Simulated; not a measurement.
# Phonons of ScAlPt in the AlB2 type

The plan: relax ScAlPt in the AlB2 type, check its phonons, and, if the lattice is stable, compute its Eliashberg function and ρ(T).

Program: an electronic-structure code. Level of theory: DFT PBEsol, scalar-relativistic, plane waves, PAW; PAW set soft_1. Results are calculated unless marked as measured.

The structure was built from a prototype and need not be the compound's stable phase.

### Step 1. Starting point

Symmetry: P-6m2, No. 187, hexagonal system. Conventional cell: a = 3.965 Å, b = 3.965 Å, c = 4.164 Å, α = 90.00°, β = 90.00°, γ = 120.00°. Nearest to Sc lie 6 Pt at 3.09 Å and 6 Al at 3.09 Å. Nearest to Al lie 3 Pt at 2.29 Å and 6 Sc at 3.09 Å. Nearest to Pt lie 3 Al at 2.29 Å and 6 Sc at 3.09 Å. Farther neighbours are not listed.

### Step 2. Relaxing cell and atoms

Lattice constant and positions set the bands and the force constants, so the cell is relaxed first.

input.yaml

```yaml
crystal:
  lattice:
    - [3.96534, 0.0, 0.0]
    - [-1.98267, 3.43409, 0.0]
    - [0.0, 0.0, 4.16361]
  atoms:
    - { symbol: Sc, position: [0.0, 0.0, 0.0] }
    - { symbol: Al, position: [0.33333333, 0.66666667, 0.5] }
    - { symbol: Pt, position: [0.66666667, 0.33333333, 0.5] }
kpoints:
  mp_grid: { grid: [9, 9, 8] }
hamiltonian:
  xc: pbesol
  pseudopotentials: { kind: paw, paw: { folder: soft_1 }, xc_functional: pbe }
scf:
  occupations: { method: gaussian, width: 0.1 }
output:
  forces: true
  stress: true
  eigenvalues: true
relax:
  adjacent_minimum: "off"
  f_tol: 0.005
  max_steps: 80
  cell: { stress_tol: 0.05 }
```

Command:

```console
> dft run input.yaml --threads 4 --pin off --max-ram 12288MiB --backend cpu --events-out ev --progress --plain --runs-dir out
```

Numbers of over 12 decimals in the logs are rounded to 6 here.

Log:

```text
Engine: dft, x86_64-unknown-linux-gnu
Pseudopotentials: kind: paw
Pseudopotential: Sc, paw, valence charge 11, recommended cutoff 420 eV (normal), soft_1/Sc.paw
Pseudopotential: Al, paw, valence charge 3, recommended cutoff 420 eV (normal), soft_1/Al.paw
Pseudopotential: Pt, paw, valence charge 18, recommended cutoff 420 eV (normal), soft_1/Pt.paw
Functional definition: PBEsol
  exchange = pbesol_x
  correlation = pbesol_c
Crystal: 3 atoms, lattice volume = 56.697 Å³
Basis set: ecut = 420 eV, 1105 PW (Γ), exchange–correlation on 54×54×60 points (8 copies of the dense FFT grid, shifted against one another)
Bands: 20, of which v1, the nominal top of the filled ones, is band 16 counted from 1 (15 counted from 0)
Symmetry: 12 space group operations
Space group: P-6m2 (ITA 187), of the structure as read, at distance tolerance 3.8e-5 Å
k-points: 60 of 648 (time reversal used)
Non-local potential: Sc, projectors of the file, l = 0: 3, l = 1: 2, l = 2: 3, l = 3: 1
Non-local potential: Al, projectors of the file, l = 0: 2, l = 1: 2, l = 2: 1
Non-local potential: Pt, projectors of the file, l = 0: 3, l = 1: 2, l = 2: 2, l = 3: 1
PAW form: soft (Blöchl's): semilocal exchange-correlation on the pseudo side does not see the compensation charge
PAW frozen core: Sc, regenerated for the run's functional, and the local potential with it (the file was generated under x = pbe(κ = 0.804, μ = 0.219515), c = pbe(β = 0.066725))
PAW frozen core: Al, regenerated for the run's functional, and the local potential with it (the file was generated under x = pbe(κ = 0.804, μ = 0.219515), c = pbe(β = 0.066725))
PAW frozen core: Pt, regenerated for the run's functional, and the local potential with it (the file was generated under x = pbe(κ = 0.804, μ = 0.219515), c = pbe(β = 0.066725))
PAW one-centre angular grid: Sc, 590 points (default); XC on 64 Gauss nodes
PAW one-centre angular grid: Al, 110 points (default); XC on 64 Gauss nodes
PAW one-centre angular grid: Pt, 590 points (default); XC on 64 Gauss nodes
Initial density: superposition of atomic densities (chi_scale 0.1, normalization cell, long waves kept (reshape's long-wave potential 0.00 eV rms))
Initial wavefunctions: pseudopotential atomic-orbital guess
Functional: x = pbesol(κ = 0.804, μ = 0.123457), c = pbesol(β = 0.046)
SCF iter   1: F=—  HF=-15027.195027 eV  |F-HF|=—  |Δ(HF+E_count)|=         —  Δρ=1.73e-1  dr2=3.02e1  ethr=3.10e-3  ⟨swp⟩=5.0  Hψ=4845  notcnv=0
preconditioner: auto → Kerker (q_TF=auto, 2.480 Å⁻¹)  [metal: Δε(μ)=0.004 eV  Ē_g=3.780 eV  σ=0.100 eV  W_gap=0.03  n_scr=20 (ndim 8)  ℏωp=19.7 eV  f_vac=0.000  D(μ)=5.63/eV (n_scr^D=70)]
SCF iter   2: F=—  HF=-15024.190588 eV  |F-HF|=—  |Δ(HF+E_count)|=    3.00e0  Δρ=7.70e-2  dr2=6.32e0  ethr=3.10e-3  ⟨swp⟩=2.0  Hψ=2820  notcnv=0  defer=3
SCF iter   3: F=—  HF=-15023.426433 eV  |F-HF|=—  |Δ(HF+E_count)|=   7.64e-1  Δρ=1.93e-2  dr2=4.51e-1  ethr=3.10e-3  ⟨swp⟩=2.2  Hψ=2120  notcnv=0  defer=4
SCF iter   4: F=—  HF=-15023.351273 eV  |F-HF|=—  |Δ(HF+E_count)|=   7.52e-2  Δρ=2.58e-3  dr2=2.30e-3  ethr=1.41e-3  ⟨swp⟩=2.1  Hψ=1782  notcnv=0  defer=5
SCF iter   5: F=—  HF=-15023.351764 eV  |F-HF|=—  |Δ(HF+E_count)|=   4.91e-4  Δρ=7.45e-4  dr2=6.34e-4  ethr=7.20e-6  ⟨swp⟩=2.4  Hψ=1945  notcnv=0  defer=5
SCF iter   6: F=—  HF=-15023.351649 eV  |F-HF|=—  |Δ(HF+E_count)|=   1.15e-4  Δρ=1.83e-4  dr2=4.37e-5  ethr=1.98e-6  ⟨swp⟩=1.7  Hψ=1304  notcnv=0  defer=6
SCF iter   7: F=—  HF=-15023.351629 eV  |F-HF|=—  |Δ(HF+E_count)|=   1.99e-5  Δρ=3.73e-5  dr2=1.21e-6  ethr=1.36e-7  ⟨swp⟩=2.0  Hψ=1516  notcnv=0  defer=6
SCF iter   8: F=—  HF=-15023.351628 eV  |F-HF|=—  |Δ(HF+E_count)|=   1.99e-7  Δρ=1.33e-5  dr2=1.87e-7  ethr=3.13e-10  ⟨swp⟩=6.0  Hψ=5328  notcnv=0
SCF iter   9: F=-15023.351628 eV  HF=-15023.351628 eV  |F-HF|=3.70e-9  |Δ(HF+E_count)|=   3.07e-8  Δρ=2.39e-6  dr2=6.82e-9  ethr=3.13e-10  ⟨swp⟩=4.5  Hψ=4350  notcnv=0
SCF 1 converged in 9 iterations: F = -15023.351628 eV  dr2 = 6.82e-9
  greatest PAW one-centre occupation: 1.000 electrons in one spin orbital (limit 2), on the Pt atom at site 2 (counted from 0), in its partial waves of l = 0
relax step   1: F+E_penalty+E_count = -15023.35162843 eV  Δ(F+E_penalty+E_count) = +0.000e0 eV  max|allowed force component| = 9.560e-17 eV/Å  Δτ_max = 0.0000 Å  P = +5.082 GPa  Ω = 56.697 Å³  (9 SCF iters, dr2 threshold 1.00e-7 eV, accepted)
Crystal: 3 atoms, lattice volume = 56.837 Å³
Basis set: ecut = 420 eV, 1117 PW (Γ), exchange–correlation on 54×54×60 points (8 copies of the dense FFT grid, shifted against one another)
Initial density: handed on by an earlier stage of this run
Initial wavefunctions: those handed on with the density
iter 1 solved again at ethr=3.97e-5 eV; its pass at ethr=3.10e-3 eV (dr2=1.27e-2 eV) is discarded
SCF iter   1: F=—  HF=-15023.664933 eV  |F-HF|=—  |Δ(HF+E_count)|=         —  Δρ=4.35e-3  dr2=1.18e-2  ethr=3.97e-5  ⟨swp⟩=1.8  Hψ=7001  notcnv=0
preconditioner: auto → Kerker (q_TF=auto, 2.479 Å⁻¹)  [metal: Δε(μ)=0.043 eV  Ē_g=5.061 eV  σ=0.100 eV  W_gap=0.24  n_scr=20 (ndim 8)  ℏωp=19.7 eV  f_vac=0.000  D(μ)=2.11/eV (n_scr^D=20)]
SCF iter   2: F=—  HF=-15023.662780 eV  |F-HF|=—  |Δ(HF+E_count)|=   2.15e-3  Δρ=2.60e-3  dr2=4.40e-3  ethr=3.70e-5  ⟨swp⟩=1.0  Hψ=1201  notcnv=0
SCF iter   3: F=—  HF=-15023.661573 eV  |F-HF|=—  |Δ(HF+E_count)|=   1.21e-3  Δρ=7.16e-4  dr2=5.20e-4  ethr=1.38e-5  ⟨swp⟩=2.0  Hψ=1652  notcnv=0
SCF iter   4: F=—  HF=-15023.661464 eV  |F-HF|=—  |Δ(HF+E_count)|=   1.09e-4  Δρ=2.46e-4  dr2=4.19e-5  ethr=1.63e-6  ⟨swp⟩=2.0  Hψ=1615  notcnv=0
SCF iter   5: F=—  HF=-15023.661480 eV  |F-HF|=—  |Δ(HF+E_count)|=   1.64e-5  Δρ=5.44e-5  dr2=2.26e-6  ethr=1.31e-7  ⟨swp⟩=2.0  Hψ=1604  notcnv=0
SCF iter   6: F=-15023.661480 eV  HF=-15023.661480 eV  |F-HF|=7.84e-8  |Δ(HF+E_count)|=   3.45e-7  Δρ=1.72e-5  dr2=1.85e-7  ethr=9.37e-10  ⟨swp⟩=5.1  Hψ=4800  notcnv=0
SCF 2 converged in 6 iterations: F = -15023.661480 eV  dr2 = 1.85e-7
relax step   2: F+E_penalty+E_count = -15023.66147978 eV  Δ(F+E_penalty+E_count) = -3.099e-1 eV  max|allowed force component| = 2.024e-17 eV/Å  Δτ_max = 0.0000 Å  P = +0.936 GPa  Ω = 56.837 Å³  energy of the carried Pulay correction = -6.681e-5 eV  (6 SCF iters, dr2 threshold 3.00e-7 eV, accepted)
Crystal: 3 atoms, lattice volume = 55.669 Å³
iter 1 solved again at ethr=1.28e-4 eV; its pass at ethr=3.10e-3 eV (dr2=4.11e-2 eV) is discarded
SCF iter   1: F=—  HF=-15023.884079 eV  |F-HF|=—  |Δ(HF+E_count)|=         —  Δρ=6.24e-3  dr2=3.98e-2  ethr=1.28e-4  ⟨swp⟩=1.0  Hψ=6714  notcnv=0
[...]
SCF iter   6: F=-15023.876395 eV  HF=-15023.876395 eV  |F-HF|=1.22e-7  |Δ(HF+E_count)|=   2.33e-7  Δρ=1.72e-5  dr2=1.83e-7  ethr=9.37e-10  ⟨swp⟩=5.0  Hψ=4801  notcnv=0
SCF 3 converged in 6 iterations: F = -15023.876395 eV  dr2 = 1.83e-7
relax step   3: F+E_penalty+E_count = -15023.87639477 eV  Δ(F+E_penalty+E_count) = -2.149e-1 eV  max|allowed force component| = 3.238e-17 eV/Å  Δτ_max = 0.0000 Å  P = +0.179 GPa  Ω = 55.669 Å³  energy of the carried Pulay correction = +1.040e-4 eV  (6 SCF iters, dr2 threshold 3.00e-7 eV, accepted)
[...]
relax step   4: F+E_penalty+E_count = -15024.05536917 eV  Δ(F+E_penalty+E_count) = -1.790e-1 eV  max|allowed force component| = 5.243e-17 eV/Å  Δτ_max = 0.0000 Å  P = +0.020 GPa  Ω = 54.243 Å³  energy of the carried Pulay correction = +3.281e-4 eV  (7 SCF iters, dr2 threshold 3.00e-7 eV, accepted)
[...]
relax step   5: F+E_penalty+E_count = -15024.17323059 eV  Δ(F+E_penalty+E_count) = -1.179e-1 eV  max|allowed force component| = 3.084e-17 eV/Å  Δτ_max = 0.0000 Å  P = +0.470 GPa  Ω = 52.729 Å³  energy of the carried Pulay correction = +5.773e-4 eV  (6 SCF iters, dr2 threshold 3.00e-7 eV, accepted)
[...]
relax step   6: F+E_penalty+E_count = -15024.19727660 eV  Δ(F+E_penalty+E_count) = -2.405e-2 eV  max|allowed force component| = 8.481e-17 eV/Å  Δτ_max = 0.0000 Å  P = +0.590 GPa  Ω = 51.762 Å³  energy of the carried Pulay correction = +7.368e-4 eV  (6 SCF iters, dr2 threshold 3.00e-7 eV, accepted)
[...]
relax step   7: F+E_penalty+E_count = -15024.19791383 eV  Δ(F+E_penalty+E_count) = -6.372e-4 eV  max|allowed force component| = 4.472e-17 eV/Å  Δτ_max = 0.0000 Å  P = +0.000 GPa  Ω = 52.077 Å³  energy of the carried Pulay correction = +6.783e-4 eV  (6 SCF iters, dr2 threshold 3.00e-7 eV, accepted)
[...]
relax step   8: F+E_penalty+E_count = -15024.19948931 eV  Δ(F+E_penalty+E_count) = -1.575e-3 eV  max|allowed force component| = 5.089e-17 eV/Å  Δτ_max = 0.0000 Å  P = +0.064 GPa  Ω = 52.077 Å³  stress off target by 9.36e-2 GPa  SCF on the basis re-selected at this cell (its energy is not comparable with the rows above)  (6 SCF iters)
[...]
relax step   9: F+E_penalty+E_count = -15024.19949671 eV  Δ(F+E_penalty+E_count) = -7.396e-6 eV  max|allowed force component| = 2.159e-17 eV/Å  Δτ_max = 0.0000 Å  P = +0.007 GPa  Ω = 52.087 Å³  energy of the carried Pulay correction = -2.434e-6 eV  (6 SCF iters, dr2 threshold 2.19e-8 eV, accepted)
iter 1 solved again at ethr=7.17e-8 eV; its pass at ethr=3.10e-3 eV (dr2=2.30e-5 eV) is discarded
SCF iter   1: F=—  HF=-15024.199502 eV  |F-HF|=—  |Δ(HF+E_count)|=         —  Δρ=1.07e-4  dr2=1.24e-7  ethr=7.17e-8  ⟨swp⟩=3.0  Hψ=7929  notcnv=0
preconditioner: auto → none  [metal: Δε(μ)=0.023 eV  Ē_g=5.327 eV  σ=0.100 eV  W_gap=0.13  n_scr=8 (ndim 8)  ℏωp=20.6 eV  f_vac=0.000  D(μ)=3.25/eV (n_scr^D=26)]
SCF iter   2: F=—  HF=-15024.199499 eV  |F-HF|=—  |Δ(HF+E_count)|=   2.07e-6  Δρ=5.37e-5  dr2=3.12e-8  ethr=3.87e-10  ⟨swp⟩=2.5  Hψ=1912  notcnv=0
SCF iter   3: F=—  HF=-15024.199499 eV  |F-HF|=—  |Δ(HF+E_count)|=   3.07e-7  Δρ=1.36e-6  dr2=1.56e-9  ethr=9.74e-11  ⟨swp⟩=1.1  Hψ=1204  notcnv=0
iter 4 did not close the SCF: its close was put off for the readings that it lacked (scf_convergence_deferred on its scf_iter line)
SCF iter   4: F=-15024.199499 eV  HF=-15024.199499 eV  |F-HF|=1.82e-11  |Δ(HF+E_count)|=  4.62e-10  Δρ=1.92e-7  dr2=2.56e-11  ethr=4.86e-12  ⟨swp⟩=2.0  Hψ=1676  notcnv=0
iter 5 did not close the SCF: its close was put off for the readings that it lacked (scf_convergence_deferred on its scf_iter line)
SCF iter   5: F=-15024.199499 eV  HF=-15024.199499 eV  |F-HF|=5.46e-12  |Δ(HF+E_count)|=  3.64e-12  Δρ=5.40e-8  dr2=1.33e-12  ethr=1.00e-12  ⟨swp⟩=1.0  Hψ=1200  notcnv=0
iter 6 did not close the SCF: its close was put off for the readings that it lacked (scf_convergence_deferred on its scf_iter line)
SCF iter   6: F=-15024.199499 eV  HF=-15024.199499 eV  |F-HF|=1.82e-12  |Δ(HF+E_count)|=  5.46e-12  Δρ=1.20e-8  dr2=4.08e-14  ethr=1.00e-12  ⟨swp⟩=1.0  Hψ=1200  notcnv=0
iter 7 did not close the SCF: its close was put off for the readings that it lacked (scf_convergence_deferred on its scf_iter line)
SCF iter   7: F=-15024.199499 eV  HF=-15024.199499 eV  |F-HF|=5.46e-12  |Δ(HF+E_count)|=  5.46e-12  Δρ=2.92e-9  dr2=2.42e-15  ethr=1.00e-12  ⟨swp⟩=1.0  Hψ=1200  notcnv=0
SCF iter   8: F=-15024.199499 eV  HF=-15024.199499 eV  |F-HF|=1.82e-12  |Δ(HF+E_count)|=  1.09e-11  Δρ=2.65e-10  dr2=3.33e-17  ethr=1.00e-12  ⟨swp⟩=2.0  Hψ=3116  notcnv=0
SCF 10 converged in 8 iterations: F = -15024.199499 eV  dr2 = 3.33e-17
relax step  10: F+E_penalty+E_count = -15024.19949919 eV  Δ(F+E_penalty+E_count) = -2.477e-6 eV  max|allowed force component| = 2.467e-17 eV/Å  Δτ_max = 0.0000 Å  P = +0.007 GPa  Ω = 52.087 Å³  stress off target by 1.00e-2 GPa  SCF on the basis re-selected at this cell (its energy is not comparable with the rows above)  (8 SCF iters)
basis re-selected at this cell: Δ(F+E_penalty+E_count) = -2.477e-6 eV, ΔP = -0.000 GPa vs the last step (what re-selecting the basis moved, of the pressure what is left beyond the Pulay correction that the steps carried, after the strain that the cell walked since its last selection, with what the two solves' SCF thresholds leave and, on support functions, any second-order correction that the steps lacked; it is no m [...]
SCF converged after 8 iterations
Free energy (F): -15024.199499 eV
Harris-Foulkes:  -15024.199499 eV  (|F-HF|=1.82e-12)
Internal energy: -15024.183260 eV  (E = F + TS)
E sigma→0 (E₀):  -15024.191380 eV
Entropy (-TS):   -0.016239 eV (-5.413 meV/atom)
Fermi energy:    13.341740 eV
--- Per-component energies (eV) ---
  E_band       = -405.964298
  E_kinetic    = 827.804303
  E_local      = -3076.189171  (includes V_loc(G=0)·N_el)
  E_nonlocal   = 359.990834
  E_hartree    = 1193.419039
  E_xc         = -355.169184
  E_vxc        = -407.462465  (∫ρ·V_xc dr)
  E_paw        = -10769.868938  (= ΣΔE_a)
  E_vpaw       = -496.947041  (= ΣTr[D̂ρ^β])
  E_aug_tail   = 0.001165  (compensation charges beyond the density's cutoff)
  E_ewald      = -3204.606503
  E_core_change = 0.435196  (= ΣΔE_core)
  E_smearing   = -0.016239  (= −TS)
  E_closure    = 0.000000  (closes the sum)
  Σ components = -15024.199499   (vs F -15024.199499, Δ=0.00e0)
--- Forces (eV/Å), atoms counted from 1 ---
  atom   1  Sc     0.00000000     0.00000000    -0.00000000
  atom   2  Al    -0.00000000    -0.00000000     0.00000000
  atom   3  Pt     0.00000000    -0.00000000     0.00000000
  max |Σ_I F_I| component: 4.63e-17 eV/Å
--- Stress (GPa, compression-positive) ---
        0.010042       0.000000       0.000000
        0.000000       0.010042       0.000000
        0.000000       0.000000       0.002093
  P = ⅓ Tr σ = 0.0074 GPa (0.074 kbar)
--- Band table (eV; the first three rows and the last of 60) ---
  k-point 0: bands = [... 12 lower, 10.9056, 10.9056, 13.2901, 13.2901, 13.5906, 16.1670, 16.1670, 17.1121]
  k-point 1: bands = [... 12 lower, 10.6494, 10.6494, 13.5669, 13.5669, 13.7298, 15.9828, 15.9828, 16.8894]
  k-point 2: bands = [... 12 lower, 10.1495, 10.1495, 13.6244, 14.1417, 14.1417, 15.7307, 15.7307, 16.3690]
  k-point 59: bands = [... 12 lower, 9.8647, 11.1622, 12.8296, 12.8451, 12.9245, 13.2549, 16.3054, 16.5641]
--- Relaxed structure (8 steps of the walk, 8 accepted, 2 SCFs on fresh bases) ---
  F+E_penalty+E_count = -15024.19949919 eV   max|allowed force component| = 2.467e-17 eV/Å   (the final SCF, on the basis selected at the relaxed cell)
  cell:  # Å, volume = 52.0874 Å³
    - [4.316360, 1.9485361399200622e-17, 9.988376269128749e-18]
    - [-2.158180, 3.738077, -4.9941881345643705e-18]
    - [1.048779527095371e-17, 0, 3.228248]
  atoms:
    - { symbol: Sc, position: [0, 0, 0] }
    - { symbol: Al, position: [0.333333, 0.666667, 0.500000] }
    - { symbol: Pt, position: [0.666667, 0.333333, 0.500000] }
```

Wall time 21 s (4 threads of Intel Xeon at 2.60GHz (Ice Lake), shared host); peak memory 0.52 GiB; 78 s of CPU time.

Relaxation path:

| step | energy less that of the first step (eV) | largest force component (eV/Å) | pressure (GPa) | volume (Å³) |
| --- | --- | --- | --- | --- |
| 1 | 0.0000 | 0.0000 | 5.08 | 56.70 |
| 2 | -0.3099 | 0.0000 | 0.94 | 56.84 |
| 3 | -0.5248 | 0.0000 | 0.18 | 55.67 |
| 4 | -0.7037 | 0.0000 | 0.02 | 54.24 |
| 5 | -0.8216 | 0.0000 | 0.47 | 52.73 |
| 6 | -0.8456 | 0.0000 | 0.59 | 51.76 |
| 7 | -0.8463 | 0.0000 | 0.00 | 52.08 |
| 8* | -0.8479 | 0.0000 | 0.06 | 52.08 |
| 9 | -0.8479 | 0.0000 | 0.01 | 52.09 |
| 10* | -0.8479 | 0.0000 | 0.01 | 52.09 |

Relaxation steps marked * repeat the geometry before them on a plane-wave basis chosen anew for their cell, so energy and pressure can jump there.

Forces are held to the 12 operations that the run works with; a distortion that breaks them can't arise in this run.

| cell as run | before | after | change |
| --- | --- | --- | --- |
| a (Å) | 3.965 | 4.316 | +8.9 % |
| b (Å) | 3.965 | 4.316 | +8.9 % |
| c (Å) | 4.164 | 3.228 | -22.5 % |
| volume (Å³/atom) | 18.90 | 17.36 | -8.1 % |

The relaxed structure:

```xyz
3
Lattice="4.3164 0.0000 0.0000 -2.1582 3.7381 0.0000 0.0000 0.0000 3.2282" Properties=species:S:1:pos:R:3 pbc="T T T"
Sc    0.0000    0.0000    0.0000
Al    0.0000    2.4921    1.6141
Pt    2.1582    1.2460    1.6141
```

This step gave:

- pressure: 0.007392 GPa
- volume per atom: 17.36 Å³/atom
- metallic on mesh: yes
- gap on the k-mesh: 0 eV

The largest force is now zero by symmetry and the largest stress component 0.010 GPa.

### Step 3. Relaxing cell and atoms

The relaxation is repeated from the new cell as a check.

input.yaml, the sections that differ from step 2:

```yaml
crystal:
  lattice:
    - [4.3163598513, 0.0, 0.0]
    - [-2.1581799256, 3.7380772831, 0.0]
    - [0.0, 0.0, 3.2282481043]
  atoms:
    - { symbol: Sc, position: [0.0, 0.0, 0.0] }
    - { symbol: Al, position: [0.3333333333, 0.6666666667, 0.5] }
    - { symbol: Pt, position: [0.6666666667, 0.3333333333, 0.5] }
kpoints:
  mp_grid: { grid: [9, 9, 10] }
# hamiltonian, scf, output, relax: as in step 2
```

Log:

```text
[the first part of the log is left out]
  E_paw        = -10769.819660  (= ΣΔE_a)
  E_vpaw       = -496.843472  (= ΣTr[D̂ρ^β])
  E_aug_tail   = 0.001159  (compensation charges beyond the density's cutoff)
  E_ewald      = -3209.506101
  E_core_change = 0.435196  (= ΣΔE_core)
  E_smearing   = -0.009242  (= −TS)
  E_closure    = 0.000000  (closes the sum)
  Σ components = -15024.219304   (vs F -15024.219304, Δ=0.00e0)
[...]
--- Stress (GPa, compression-positive) ---
       -0.004943      -0.000000      -0.000000
       -0.000000      -0.004943       0.000000
        0.000000       0.000000       0.015983
  P = ⅓ Tr σ = 0.0020 GPa (0.020 kbar)
--- Band table (eV; the first three rows and the last of 72) ---
[...]
--- Relaxed structure (4 steps of the walk, 3 accepted, 1 SCFs on fresh bases) ---
[...]
cell:  # Å, volume = 51.7767 Å³
    - [4.331050, -2.896582644304019e-11, 7.423495364054702e-19]
    - [-2.165525, 3.750800, -3.711747681984352e-19]
    - [5.552105399431646e-19, 0, 3.187256]
  atoms:
    - { symbol: Sc, position: [0, 0, 0] }
    - { symbol: Al, position: [0.333333, 0.666667, 0.5] }
    - { symbol: Pt, position: [0.666667, 0.333333, 0.5] }
```

Run time: 12 s. Hardware: 4 threads; peak memory 0.52 GiB.

Step by step:

| step | energy less that of the first step (eV) | largest force component (eV/Å) | pressure (GPa) | volume (Å³) |
| --- | --- | --- | --- | --- |
| 1 | 0.0000 | 0.0000 | -0.12 | 52.09 |
| 2 | -0.0017 | 0.0000 | 0.51 | 51.60 |
| 3 | -0.0012 | 0.0000 | -0.69 | 51.98 |
| 4 | -0.0020 | 0.0000 | 0.00 | 51.78 |
| 5 | -0.0019 | 0.0000 | 0.00 | 51.78 |

The log counts 1 steps on a newly chosen plane-wave basis, not all of them marked here; energy and pressure can jump at such steps. Relaxation step 3 was tried and not accepted.

| conventional cell, symmetrised | before | after | change |
| --- | --- | --- | --- |
| a (Å) | 4.316 | 4.331 | +0.3 % |
| b (Å) | 4.316 | 4.331 | +0.3 % |
| c (Å) | 3.228 | 3.187 | -1.3 % |
| volume (Å³/atom) | 17.36 | 17.26 | -0.6 % |

Final coordinates:

```xyz
3
Lattice="4.3311 0.0000 0.0000 -2.1655 3.7508 0.0000 0.0000 0.0000 3.1873" Properties=species:S:1:pos:R:3 pbc="T T T"
Sc    0.0000    0.0000    0.0000
Al    0.0000    2.5005    1.5936
Pt    2.1655    1.2503    1.5936
```

This step gave:

* pressure: 0.002032 GPa
* volume per atom: 17.26 Å³/atom

The largest force is now zero by symmetry and the largest stress component 0.016 GPa.

(Continued in part 2 of 3.)

[Logs are printed without paths, hosts, clocks, repeated set-up lines and the standing remarks that a program may print on its own settings, such as how far it seeks lower states.]

[Hosts, paths, dates, database ids (printed as entryN), source tags and the programs' standing remarks are cut or masked in the printed files.]
